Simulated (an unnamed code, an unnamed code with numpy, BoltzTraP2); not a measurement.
# Ge2TeS (invented, alpha-NaFeO2 type): band edges, effective masses and transport, part 2 of 3

How do electrons and holes move in Ge2TeS (invented, alpha-NaFeO2 type)? Find the band edges, their curvature and the transport coefficients against doping.

unnamed code; DFT PBEsol, scalar-relativistic, plane waves, PAW.

So far, gap on the ground-state mesh (eV): step 4 (relaxation) 0.0225; step 5 (tight relaxation) 0.0232. The relaxed cell has a = 3.987, c = 19.357 Å (conventional setting).

## Step 6: Bands over the whole zone

A mesh of 18×18×18 points at fixed density shows where the extrema lie and feeds the interpolation.

Contents of input.yaml:

```yaml
crystal:
  lattice:
    - [1.9933859313, 1.150881904, 6.4523176954]
    - [-1.9933859313, 1.150881904, 6.4523176954]
    - [0.0, -2.3017638081, 6.4523176954]
  atoms:
    - { symbol: S, position: [1.0, 0.0, 0.0] }
    - { symbol: Te, position: [0.5, 0.5, 0.5] }
    - { symbol: Ge, position: [0.259225913, 0.259225913, 0.259225913] }
    - { symbol: Ge, position: [0.740774087, 0.740774087, 0.740774087] }
kpoints:
  mp_grid: { grid: [12, 12, 12] }
  band_path:
    path:
      - [[0.0, 0.0, 0.0], [0.5, 0.5, 0.5], [0.81212343, 0.18787657, 0.5]]
      - [[0.5, -0.18787657, 0.18787657], [0.5, 0.0, 0.0], [0.0, 0.0, 0.0], [0.34393829, -0.34393829, 0.0]]
      - [[0.65606171, 0.0, 0.34393829], [0.5, 0.0, 0.5], [0.0, 0.0, 0.0]]
    npoints: 8
hamiltonian:
  xc: pbesol
scf:
  occupations: { method: fermi_dirac, width: 0.025 }
  n_extra_bands: 10
output:
  eigenvalues: true
  boltztrap: { nscf_kmesh: [18, 18, 18] }
checkpoint:
  read: start.run
  write: ck
  compress: false
  write_wavefunctions: false
  write_every: 100000
```

Launch:

```
> dft run input.yaml --threads 2 --pin off --max-ram 5120MiB --backend cpu --events-out ev --progress --plain --runs-dir out
```

Numbers of over 12 decimals in the logs are rounded to 6 here.

Output:

```text
Warning: checkpoint.read: basis.xc_grid differs: saved 2, current 1 (points along each axis for each point of the dense box; where the key is left out runs that use forces, runs that use the stress, dielectric runs by a finite field, finite-displacement phonons, runs of phonons.displacement_patterns under a GGA or a meta-GGA, phonons by method: dfpt, dielectric runs by the response, runs on support functions, runs on [...]
[...]
Crystal: 4 atoms, lattice volume = 88.816 Å³
Basis set: ecut = 420 eV, 1749 PW (Γ), FFT grids on a1−a3, a2−a3, a3
Bands: 35, of which v1, the nominal top of the filled ones, is band 25 counted from 1 (24 counted from 0)
Symmetry: 12 space group operations
[...]
k-points: 189 of 1728
[...]
SCF iter   3: F=-16294.003056 eV  HF=-16294.003056 eV  |F-HF|=1.04e-10  |Δ(HF+E_count)|=  1.76e-10  Δρ=3.08e-7  dr2=4.13e-11  ethr=1.00e-12  ⟨swp⟩=1.0  Hψ=15913  notcnv=0
SCF 1 converged in 3 iterations: F = -16294.003056 eV  dr2 = 4.13e-11
[...]
NSCF: frozen V_eff on 59 k-points
[...]
SCF converged after 3 iterations
Free energy (F): -16294.003056 eV
[...]
Internal energy: -16294.002904 eV  (E = F + TS)
E sigma→0 (E₀):  -16294.002980 eV
Entropy (-TS):   -0.000152 eV (-0.038 meV/atom)
Fermi energy:    9.925052 eV
[...]
--- Band table (eV; the first three rows and the last of 189) ---
  k-point 0: bands = [... 21 lower, 7.5433, 8.5762, 8.5762, 9.8904, 10.1127, 10.1127, 10.1174, 13.8794, ... 6 higher]
  k-point 1: bands = [... 21 lower, 7.4984, 8.1122, 8.3627, 8.9670, 10.4099, 10.6592, 11.5872, 13.0466, ... 6 higher]
  k-point 2: bands = [... 21 lower, 7.2657, 7.9524, 8.2163, 8.6641, 11.0377, 11.2795, 11.7973, 13.3540, ... 6 higher]
  k-point 188: bands = [... 21 lower, 8.3691, 8.3691, 8.3935, 8.9243, 11.4472, 11.4472, 11.8621, 11.8621, ... 6 higher]
```

It took 36 s on 2 threads of Arm Neoverse V2, shared host; peak memory 0.96 GiB; 71 s of CPU time.

Numbers from this step:

- gap on the ground-state mesh: 0.02317 eV
- direct gap on the ground-state mesh: 0.02317 eV

The electronic bands at the labelled points (eV, zero at the Fermi level of the run; # counts the bands kept):

```tsv
point	#3	#4	#5	#6	#7	#8	#9	#10
Γ	-2.38	-1.35	-1.35	-0.04	0.19	0.19	0.19	3.95
halfway	-1.97	-1.47	-1.47	-0.62	0.64	0.64	1.05	3.10
T	-1.56	-1.56	-1.53	-1.00	1.52	1.52	1.94	1.94
halfway	-3.25	-2.96	-2.50	-1.87	1.67	2.13	2.55	2.70
H2	-4.20	-3.68	-2.15	-2.10	1.73	2.00	2.86	4.00
jump to H0	-4.20	-3.68	-2.15	-2.10	1.73	2.00	2.86	4.00
halfway	-4.76	-4.39	-1.37	-1.03	0.71	1.11	3.54	4.64
L	-4.26	-3.06	-2.99	-2.86	2.81	3.03	3.14	3.22
halfway	-2.89	-2.38	-2.27	-1.02	0.82	1.79	2.42	3.42
Γ	-2.38	-1.35	-1.35	-0.04	0.19	0.19	0.19	3.95
halfway	-3.81	-1.84	-1.04	-0.61	0.55	0.96	1.13	4.17
S0	-4.69	-3.41	-2.73	-1.10	0.76	2.49	2.80	4.12
jump to S2	-4.69	-3.41	-2.73	-1.10	0.76	2.49	2.80	4.12
halfway	-4.11	-3.21	-2.91	-1.11	0.49	1.52	2.50	3.33
F	-4.33	-2.09	-1.94	-0.01	0.01	0.34	0.39	2.30
halfway	-2.98	-2.28	-2.03	-1.24	1.77	1.77	2.00	2.86
Γ	-2.38	-1.35	-1.35	-0.04	0.19	0.19	0.19	3.95
```

No band crosses the Fermi level on this path.

## Step 7: Locating the extrema

An extremum need not lie on a mesh point. Small steps around each candidate give slope and curvature, and a Newton step moves towards the true extremum.

input.yaml, the sections that differ from step 6:

```yaml
kpoints:
  mp_grid: { grid: [12, 12, 12] }
output:
  eigenvalues: true
  eigenstates:
    kpoints:
      - [0.333333333, 0.333333333, -0.5]
      - [0.349623959, 0.317042708, -0.5]
      - [0.34273873, 0.34273873, -0.518810794]
      - [0.386063861, 0.386063861, -0.447269473]
      - [0.351503165, 0.328464742, -0.51330124]
      - [0.338201925, 0.315163502, -0.48669876]
      - [0.382138659, 0.359100235, -0.462713886]
      - [0.307566432, 0.284528008, -0.537286114]
      - [0.377270067, 0.377270067, -0.476015127]
      - [0.30269784, 0.30269784, -0.550587354]
      - [0.317042708, 0.349623959, -0.5]
      - [0.323927936, 0.323927936, -0.481189206]
      - [0.280602806, 0.280602806, -0.552730527]
      - [0.315163502, 0.338201925, -0.48669876]
      - [0.328464742, 0.351503165, -0.51330124]
      - [0.284528008, 0.307566432, -0.537286114]
      - [0.359100235, 0.382138659, -0.462713886]
      - [0.2893966, 0.2893966, -0.523984873]
      - [0.363968827, 0.363968827, -0.449412646]
# crystal, hamiltonian, scf, checkpoint: as in step 6
```

Output:

```text
[...]
Crystal: 4 atoms, lattice volume = 88.816 Å³
Basis set: ecut = 420 eV, 1749 PW (Γ), FFT grids on a1−a3, a2−a3, a3
Bands: 35, of which v1, the nominal top of the filled ones, is band 25 counted from 1 (24 counted from 0)
Symmetry: 12 space group operations
[...]
k-points: 189 of 1728
[...]
SCF iter   3: F=-16294.003056 eV  HF=-16294.003056 eV  |F-HF|=1.04e-10  |Δ(HF+E_count)|=  1.76e-10  Δρ=3.08e-7  dr2=4.13e-11  ethr=1.00e-12  ⟨swp⟩=1.0  Hψ=15913  notcnv=0
SCF 1 converged in 3 iterations: F = -16294.003056 eV  dr2 = 4.13e-11
[...]
SCF converged after 3 iterations
Free energy (F): -16294.003056 eV
[...]
Internal energy: -16294.002904 eV  (E = F + TS)
E sigma→0 (E₀):  -16294.002980 eV
Entropy (-TS):   -0.000152 eV (-0.038 meV/atom)
Fermi energy:    9.925052 eV
[...]
--- Band table (eV; the first three rows and the last of 189) ---
  k-point 0: bands = [... 21 lower, 7.5433, 8.5762, 8.5762, 9.8904, 10.1127, 10.1127, 10.1174, 13.8794, ... 6 higher]
  k-point 1: bands = [... 21 lower, 7.4984, 8.1122, 8.3627, 8.9670, 10.4099, 10.6592, 11.5872, 13.0466, ... 6 higher]
  k-point 2: bands = [... 21 lower, 7.2657, 7.9524, 8.2163, 8.6641, 11.0377, 11.2795, 11.7973, 13.3540, ... 6 higher]
  k-point 188: bands = [... 21 lower, 8.3691, 8.3691, 8.3935, 8.9243, 11.4472, 11.4472, 11.8621, 11.8621, ... 6 higher]
```

Run time: 11 s. Hardware: 2 threads; peak memory 0.65 GiB; 22 s of CPU time.

## Step 8: Locating the extrema

input.yaml, the sections that differ from step 7:

```yaml
output:
  eigenvalues: true
  eigenstates:
    kpoints:
      - [0.296657363, 0.296657363, -0.559107109]
      - [0.302087572, 0.291227155, -0.559107109]
      - [0.299792495, 0.299792495, -0.565377374]
      - [0.314234206, 0.314234206, -0.541530266]
      - [0.302713974, 0.295034499, -0.563540856]
      - [0.298280227, 0.290600752, -0.554673362]
      - [0.312925805, 0.30524633, -0.546678404]
      - [0.288068396, 0.280388921, -0.571535813]
      - [0.311302941, 0.311302941, -0.551112151]
      - [0.286445532, 0.286445532, -0.57596956]
      - [0.291227155, 0.302087572, -0.559107109]
      - [0.293522231, 0.293522231, -0.552836844]
      - [0.279080521, 0.279080521, -0.576683951]
      - [0.290600752, 0.298280227, -0.554673362]
      - [0.295034499, 0.302713974, -0.563540856]
      - [0.280388921, 0.288068396, -0.571535813]
      - [0.30524633, 0.312925805, -0.546678404]
      - [0.282011785, 0.282011785, -0.567102067]
      - [0.306869194, 0.306869194, -0.542244658]
# crystal, kpoints, hamiltonian, scf, checkpoint: as in step 7
```

Output:

```text
[...]
Crystal: 4 atoms, lattice volume = 88.816 Å³
Basis set: ecut = 420 eV, 1749 PW (Γ), FFT grids on a1−a3, a2−a3, a3
Bands: 35, of which v1, the nominal top of the filled ones, is band 25 counted from 1 (24 counted from 0)
Symmetry: 12 space group operations
[...]
k-points: 189 of 1728
[...]
--- Band table (eV; the first three rows and the last of 189) ---
  k-point 0: bands = [... 21 lower, 7.5433, 8.5762, 8.5762, 9.8904, 10.1127, 10.1127, 10.1174, 13.8794, ... 6 higher]
  k-point 1: bands = [... 21 lower, 7.4984, 8.1122, 8.3627, 8.9670, 10.4099, 10.6592, 11.5872, 13.0466, ... 6 higher]
  k-point 2: bands = [... 21 lower, 7.2657, 7.9524, 8.2163, 8.6641, 11.0377, 11.2795, 11.7973, 13.3540, ... 6 higher]
  k-point 188: bands = [... 21 lower, 8.3691, 8.3691, 8.3935, 8.9243, 11.4472, 11.4472, 11.8621, 11.8621, ... 6 higher]
[key lines of the parts left out:]
SCF converged after 3 iterations
Free energy (F): -16294.003056 eV
Fermi energy:    9.925052 eV
```

Wall time 11 s (2 threads); peak memory 0.65 GiB.

## Step 9: Effective masses

Central differences along 13 directions give the curvature at each extremum. Two step lengths are used, which the caption names.

input.yaml, the sections that differ from step 8:

```yaml
output:
  eigenvalues: true
  eigenstates:
    kpoints:
      - [0.0, -0.5, -0.5]
      - [0.002538058, -0.502538058, -0.5]
      - [0.001465348, -0.498534652, -0.502930697]
      - [0.008215346, -0.491784654, -0.491784654]
      - [0.002830836, -0.50075852, -0.502072316]
      - [0.00075852, -0.502830836, -0.497927684]
      - [0.007603805, -0.495985551, -0.494190873]
      - [-0.004014449, -0.507603805, -0.505809127]
      [... 257 more points cut here ...]
# crystal, kpoints, hamiltonian, scf, checkpoint: as in step 8
```

Output:

```text
[...]
Crystal: 4 atoms, lattice volume = 88.816 Å³
Basis set: ecut = 420 eV, 1749 PW (Γ), FFT grids on a1−a3, a2−a3, a3
Bands: 35, of which v1, the nominal top of the filled ones, is band 25 counted from 1 (24 counted from 0)
Symmetry: 12 space group operations
[...]
k-points: 189 of 1728
[...]
SCF iter   3: F=-16294.003056 eV  HF=-16294.003056 eV  |F-HF|=1.04e-10  |Δ(HF+E_count)|=  1.76e-10  Δρ=3.08e-7  dr2=4.13e-11  ethr=1.00e-12  ⟨swp⟩=1.0  Hψ=15913  notcnv=0
SCF 1 converged in 3 iterations: F = -16294.003056 eV  dr2 = 4.13e-11
[...]
SCF converged after 3 iterations
Free energy (F): -16294.003056 eV
[...]
Internal energy: -16294.002904 eV  (E = F + TS)
E sigma→0 (E₀):  -16294.002980 eV
Entropy (-TS):   -0.000152 eV (-0.038 meV/atom)
Fermi energy:    9.925052 eV
[...]
--- Band table (eV; the first three rows and the last of 189) ---
  k-point 0: bands = [... 21 lower, 7.5433, 8.5762, 8.5762, 9.8904, 10.1127, 10.1127, 10.1174, 13.8794, ... 6 higher]
  k-point 1: bands = [... 21 lower, 7.4984, 8.1122, 8.3627, 8.9670, 10.4099, 10.6592, 11.5872, 13.0466, ... 6 higher]
  k-point 2: bands = [... 21 lower, 7.2657, 7.9524, 8.2163, 8.6641, 11.0377, 11.2795, 11.7973, 13.3540, ... 6 higher]
  k-point 188: bands = [... 21 lower, 8.3691, 8.3691, 8.3935, 8.9243, 11.4472, 11.4472, 11.8621, 11.8621, ... 6 higher]
```

The job ended after 22 s (2 threads; peak memory 0.64 GiB; 43 s of CPU time).

This step gave:

* gap: 0.0232 eV
* least direct gap at the extrema: 0.0232 eV

Principal masses from central differences at 0.008 and 0.03 1/Å; none where several bands meet, where no mass tensor could be fitted or where the gap at the point is too small for a parabola. Band extrema:

```tsv
band	point	k1	k2	k3	valleys in the zone	degeneracy	E - E_VBM (eV)	direct gap there (eV)	m1 (m_e)	m2 (m_e)	m3 (m_e)	DOS mass of one valley (m_e)	conductivity mass (m_e)	non-parabolicity (1/eV)
conduction	F	0	-0.5	-0.5	3	1	0.0232	0.0232	-	-	-	-	-	-
conduction	Γ	0	0	0	1	2	0.1999	0.2223	-	-	-	-	-	-
conduction	(0.32,0.32,0.47)	0.3166	0.3166	0.4673	6	1	0.2117	0.7153	0.0714	0.12	0.179	0.115	0.107	2.3
valence	F	0	-0.5	-0.5	3	1	0	0.0232	-	-	-	-	-	-
valence	Γ	0	0	0	1	1	-0.0224	0.2223	0.0128	0.0128	0.0728	0.0228	0.0176	4.4
```

Cartesian directions of the cell; blank where a level close by bends the branch within the step. Directional masses, by row:

```tsv
band	point	branch from the edge	offset from the edge (eV)	m along 100 (m_e)	m along 010 (m_e)	m along 001 (m_e)	m along 110 (m_e)	m along 101 (m_e)	m along 011 (m_e)	m along 111 (m_e)
conduction	Γ	1	0	-	-	0.448	-	-	-	-
conduction	Γ	2	0	-	-	0.448	-	-	-	-
conduction	Γ	3	0.0047	0.0157	0.0156	0.0716	0.0157	0.0267	0.0306	0.0202
conduction	(0.32,0.32,0.47)	1	0	0.119	0.0739	0.164	0.0916	0.139	0.0844	0.0943
valence	Γ	1	0	0.0129	0.0129	0.0787	0.0129	0.0216	0.0215	0.0176
```

The refined gap is 0.023 eV, within a few meV of the value on the ground-state mesh. Spin–orbit coupling is left out, and with these heavy atoms it can move the edges and change the masses.

## Step 10: Boltzmann transport at constant relaxation time

Boltzmann transport with one relaxation time: doping only moves the chemical potential, and τ drops out of the Seebeck and Hall coefficients.

This step: DFT PBEsol, scalar-relativistic, plane waves, PAW (unnamed code with numpy post-processing).

Numbers from this step:

- hole density-of-states mass at 300 K: 0.0997 m_e, all valleys
- electron density-of-states mass at 300 K: 0.271 m_e, all valleys; rough where light
- gap used: 0.0232 eV

Rigid bands, constant relaxation time; rows that the mesh does not resolve are left out; y agrees with x. Transport, by row:

```tsv
T (K)	doping (cm^-3, + holes)	mu - E_VBM (eV)	S x (uV/K)	S z (uV/K)	sigma/tau x (1/(Ω m s))	sigma/tau z (1/(Ω m s))	kappa_e/tau x (W/(m K s))	kappa_e/tau z (W/(m K s))	S² sigma/tau x (W/(m K² s))	S² sigma/tau z (W/(m K² s))	R_H, B along z (cm³/C)	Lorenz number (1e-8 V²/K²)	conductivity mass (m_e)	minority/majority carriers	mean S with tau ~ 1/DOS (uV/K)
300	-1.00e21	0.3483	-83.6	-66.9	1.68e20	1.15e20	1.19e15	8.84e14	1.17e12	5.16e11	-0.00227	2.42	0.187	1.10e-9	-26.7
300	-3.00e20	0.258	-133	-76.6	4.54e19	4.77e19	3.68e14	3.95e14	8.03e11	2.80e11	-0.00922	2.72	0.183	1.20e-7	8.3
300	-1.00e20	0.1896	-133.6	-69.9	1.39e19	2.51e19	1.58e14	2.05e14	2.48e11	1.23e11	-0.029	3.28	0.16	5.10e-6	15.5
300	-3.00e19	0.1156	-124.5	-103.3	4.85e18	1.13e19	4.55e13	7.35e13	7.51e10	1.21e11	-0.109	2.61	0.121	3.00e-4	-37.9
300	3.00e19	-0.2272	53.5	46.5	1.07e19	1.37e19	7.95e13	9.76e13	3.07e10	2.97e10	0.186	2.43	0.072	7.30e-6	-0.5
300	1.00e20	-0.3607	56.7	44.8	2.54e19	2.77e19	2.34e14	2.45e14	8.17e10	5.57e10	0.047	3.03	0.108	1.30e-8	-27.8
300	3.00e20	-0.4585	83.6	79.5	6.47e19	6.12e19	5.10e14	5.04e14	4.53e11	3.87e11	0.0129	2.67	0.133	9.50e-11	-30.7
300	1.00e21	-0.5712	44.3	44.7	1.82e20	1.72e20	1.22e15	1.14e15	3.58e11	3.45e11	0.0035	2.22	0.157	3.70e-13	23.5
600	-1.00e21	0.3243	-149.1	-130.2	1.63e20	1.15e20	2.19e15	1.89e15	3.62e12	1.95e12	-0.00201	2.37	0.192	5.70e-6	-31.3
600	-3.00e20	0.219	-217.5	-152.4	4.71e19	4.46e19	7.75e14	8.41e14	2.23e12	1.04e12	-0.00792	2.87	0.183	1.40e-4	-3.2
600	-1.00e20	0.1378	-263.2	-171.8	1.55e19	2.02e19	3.61e14	4.06e14	1.07e12	5.95e11	-0.0249	3.67	0.165	0.0021	-11.5
600	-3.00e19	0.06	-272.2	-193.9	5.26e18	8.31e18	2.24e14	2.37e14	3.90e11	3.12e11	-0.043	6.06	0.139	0.028	26.1
600	-1.00e19	0.0054	-163.3	-134.6	2.97e18	4.74e18	2.33e14	2.49e14	7.91e10	8.58e10	0.184	11.2	-	0.18	89.6
600	-3.00e18	-0.0274	-33.7	-39.9	2.74e18	4.16e18	2.23e14	2.52e14	3.10e9	6.63e9	0.483	12.1	-	0.56	98.7
600	-1.00e18	-0.0388	8.6	-5.2	2.81e18	4.19e18	2.12e14	2.45e14	2.10e8	1.12e8	0.555	11.4	-	0.82	96.2
600	1.00e19	-0.1084	127.1	106.4	4.69e18	6.30e18	1.50e14	1.84e14	7.57e10	7.13e10	0.458	5.15	-	0.13	58.8
600	3.00e19	-0.1962	127.2	107.4	9.93e18	1.23e19	2.08e14	2.36e14	1.61e11	1.42e11	0.186	3.38	0.0797	0.0091	16.1
600	1.00e20	-0.318	131.5	111.6	2.48e19	2.68e19	5.21e14	5.57e14	4.29e11	3.33e11	0.0491	3.49	0.111	2.60e-4	-24.3
600	3.00e20	-0.4258	131.5	123.3	6.16e19	5.97e19	9.60e14	9.86e14	1.06e12	9.08e11	0.0134	2.65	0.139	1.10e-5	-40.1
600	1.00e21	-0.5591	81.1	80.5	1.70e20	1.61e20	2.06e15	1.95e15	1.12e12	1.04e12	0.00338	2.02	0.168	2.50e-7	12.8
900	-1.00e21	0.2869	-194.3	-181.4	1.56e20	1.14e20	2.87e15	2.71e15	5.91e12	3.74e12	-0.00171	2.2	0.198	2.10e-4	-31
900	-3.00e20	0.1619	-272.2	-222.3	4.73e19	4.11e19	1.17e15	1.30e15	3.51e12	2.03e12	-0.00623	2.98	0.187	0.0035	5.6
900	-1.00e20	0.0649	-305.4	-231.3	1.73e19	1.76e19	9.14e14	9.59e14	1.61e12	9.44e11	-0.0104	5.93	-	0.033	52.6
900	-3.00e19	-0.0173	-198.3	-134	8.95e18	1.02e19	1.14e15	1.06e15	3.52e11	1.83e11	0.0418	13.3	-	0.23	83
900	-1.00e19	-0.0569	-78.2	-39.1	7.99e18	9.36e18	1.19e15	1.07e15	4.89e10	1.43e10	0.102	15.1	-	0.58	79.4
900	-3.00e18	-0.0732	-26.9	0.1	8.01e18	9.44e18	1.16e15	1.04e15	5.81e9	47900	0.122	14.7	-	0.85	75.2
900	-1.00e18	-0.078	-12.3	11.1	8.06e18	9.51e18	1.15e15	1.03e15	1.23e9	1.17e9	0.127	14.5	-	0.95	73.7
900	-1.00e17	-0.0802	-5.9	16	8.09e18	9.54e18	1.15e15	1.03e15	2.77e8	2.45e9	0.129	14.3	-	0.99	73
900	1.00e17	-0.0806	-4.4	17.1	8.10e18	9.55e18	1.15e15	1.03e15	1.58e8	2.79e9	0.129	14.3	-	0.99	72.8
900	1.00e18	-0.0828	2	21.9	8.13e18	9.60e18	1.14e15	1.02e15	32300000	4.62e9	0.131	14.2	-	0.95	72.1
900	3.00e18	-0.0878	16	32.5	8.22e18	9.70e18	1.13e15	1.01e15	2.10e9	1.02e10	0.134	13.9	-	0.84	70.4
900	1.00e19	-0.1052	60.7	66	8.68e18	1.02e19	1.07e15	9.66e14	3.20e10	4.46e10	0.14	12.5	-	0.57	63.9
900	3.00e19	-0.153	141.1	126.5	1.11e19	1.28e19	9.12e14	8.58e14	2.21e11	2.05e11	0.122	8.52	-	0.19	43.8
900	1.00e20	-0.2601	185.4	164.1	2.33e19	2.48e19	8.81e14	9.16e14	8.01e11	6.69e11	0.0482	4.16	0.12	0.018	0.8
900	3.00e20	-0.3812	167.9	157.6	5.71e19	5.60e19	1.33e15	1.38e15	1.61e12	1.39e12	0.0137	2.63	0.149	0.0013	-28.9
900	1.00e21	-0.5357	111.8	109.8	1.57e20	1.48e20	2.81e15	2.68e15	1.96e12	1.79e12	0.00324	1.99	0.183	5.20e-5	-6.5
```

Mean of the diagonal. The Seebeck coefficient by p-type doping:

```tsv
p-type doping (cm^-3)	300 K (μV/K)	600 K (μV/K)	900 K (μV/K)
1.0e17	-	-	2.8
1.0e18	-	-	8.6
3.0e18	-	-	21.5
1.0e19	-	120	62.5
3.0e19	51.2	121	136
1.0e20	52.7	125	178
3.0e20	82.2	129	164
1.0e21	44.4	80.9	111
```

The density of states by energy, zero at the valence-band maximum; read off at these points:

energy (eV), density of states (states/eV/cell) and a bar:
```
    -1.50       2.17 ###################
    -1.40       1.99 #################
    -1.30       2.07 ##################
    -1.20       2.47 #####################
    -1.10       3.47 ##############################
    -1.00       2.62 #######################
    -0.90       1.81 ################
    -0.80       1.25 ###########
    -0.70       1.02 #########
    -0.60       0.74 ######
    -0.50       0.55 #####
    -0.40       0.09 #
    -0.30       0.04 
    -0.20       0.02 
    -0.10       0.01 
     0.00       0.00 
     0.10       0.04 
     0.20       0.11 #
     0.30       0.69 ######
     0.40       1.36 ############
     0.50       2.34 ####################
     0.60       3.14 ###########################
     0.66       3.36 #############################
     0.70       3.19 ############################
     0.80       2.75 ########################
     0.90       2.22 ###################
     1.00       2.06 ##################
     1.08       2.36 ####################
     1.10       2.31 ####################
     1.20       2.31 ####################
     1.30       2.24 ###################
     1.40       2.11 ##################
     1.50       2.11 ##################
```

The hot, lightly doped rows show conduction by both carriers. Its onset is set by the gap, which a semilocal level does not get right.

Settings: bands on 18×18×18 points, 3245 star functions (5 a point), sums on 120×120×120; no shift of the gap.

[end of part 2 of 3]

[Launcher and loader lines and one remark on files are left out of these logs.]

[Logs are printed without paths, hosts, clocks, repeated set-up lines and the standing remarks that a program may print on its own settings, such as how far it seeks lower states.]

[Hosts, paths, dates, database ids (printed as entryN), source tags and the programs' standing remarks are cut or masked in the printed files.]
